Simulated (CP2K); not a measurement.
Consider indole at its PBE geometry (Å).

```xyz
16

C    -2.1491   -0.5233   -0.0161
C    -2.0195    0.8674    0.1954
C    -0.7672    1.4748    0.2526
C     0.3543    0.6537    0.0889
N     1.7012    0.9637    0.0941
C     2.4428   -0.1903   -0.1031
C     1.5891   -1.2608   -0.2434
C     0.2508   -0.7538   -0.1244
C    -1.0306   -1.3355   -0.1763
H    -3.1456   -0.9629   -0.0557
H    -2.9148    1.4767    0.3171
H    -0.6674    2.5483    0.4163
H     2.0878    1.8885    0.2325
H     3.5262   -0.1481   -0.1275
H     1.8851   -2.2906   -0.4108
H    -1.1432   -2.4077   -0.3395
```

Method: CP2K XAS_TDP, all-electron GAPW, PBEh(45%), aug-cc-pVDZ, TDA, GW2X-corrected core level, no relativity.

Q: Where do the C K-edge lines lie, and how strong are they?

Leading lines: C1 287.32 eV, C2 287.13 eV, C3 287.21 eV, C4 288.41 eV, C6 287.97 eV and C7 287.59 eV. The leading line of an atom is its first one with 35 % of the strongest within 2.5 eV of its lowest line over the strength cut. Core ionisation energies at this level: C4 292.33, C7 291.38, C3 291.70, C6 292.53, C1 291.36 and C2 291.49 eV.

The first six lines of each atom computed with a strength over 0.0015:

```tsv
atom	energy (eV)	states	strength, one atom	above the computed threshold
C1 (bonded to 2 C and H)	287.32	1	0.0486	
	288.77	1	0.0031	
	289.65	1	0.0099	
	290.96	1	0.0018	
	291.41	1	0.0016	yes
	291.72	1	0.0020	yes
C2 (bonded to 2 C and H)	287.13	1	0.0491	
	289.25	1	0.0029	
	289.71	1	0.0099	
	291.40	1	0.0030	
	291.51	1	0.0021	yes
	292.31	1	0.0022	yes
C3 (bonded to 2 C and H)	287.21	1	0.0464	
	289.76	1	0.0107	
	290.94	1	0.0020	
	291.56	1	0.0041	
	291.63	1	0.0057	
	292.46	1	0.0042	yes
C4 (bonded to 2 C and N)	288.41	1	0.0554	
	291.38	1	0.0019	
	291.95	1	0.0031	
	292.61	1	0.0033	yes
	293.32	1	0.0129	yes
	293.41	1	0.0015	yes
C6 (bonded to C, N and H)	287.97	1	0.0528	
	290.41	1	0.0115	
	291.33	1	0.0024	
	291.50	1	0.0016	
	291.80	1	0.0021	
	292.31	2	0.0035	
C7 (bonded to 2 C and H)	287.59	1	0.0401	
	289.71	1	0.0075	
	289.73	1	0.0088	
	290.23	1	0.0023	
	291.00	1	0.0022	
	291.20	2	0.0054
```

Lines are vertical, at one geometry, with no vibrational structure. GW2X ionisation energies and lines can be off by 1 to 2 eV either way, and a good line position may hide errors that cancel. These values hold no scalar relativity, about 0.1 eV for C 1s. Rydberg lines, and the discretised continuum above threshold, depend on the basis and the box.

Cost of the run (CP2K, core-level spectrum, PBEh(45%), all-electron, C8H7N, 16 atoms, basis aug-cc-pVDZ): 1.7 min of wall time on 2 threads of Arm Neoverse V1, shared host.

[Banner, clock and machine lines of the logs are left out without a mark of their own.]

[Logs are printed without paths, hosts, clocks, repeated set-up lines and the standing remarks that a program may print on its own settings, such as how far it seeks lower states.]

[Hosts, paths, dates, database ids (printed as entryN), source tags and the programs' standing remarks are cut or masked in the printed files.]
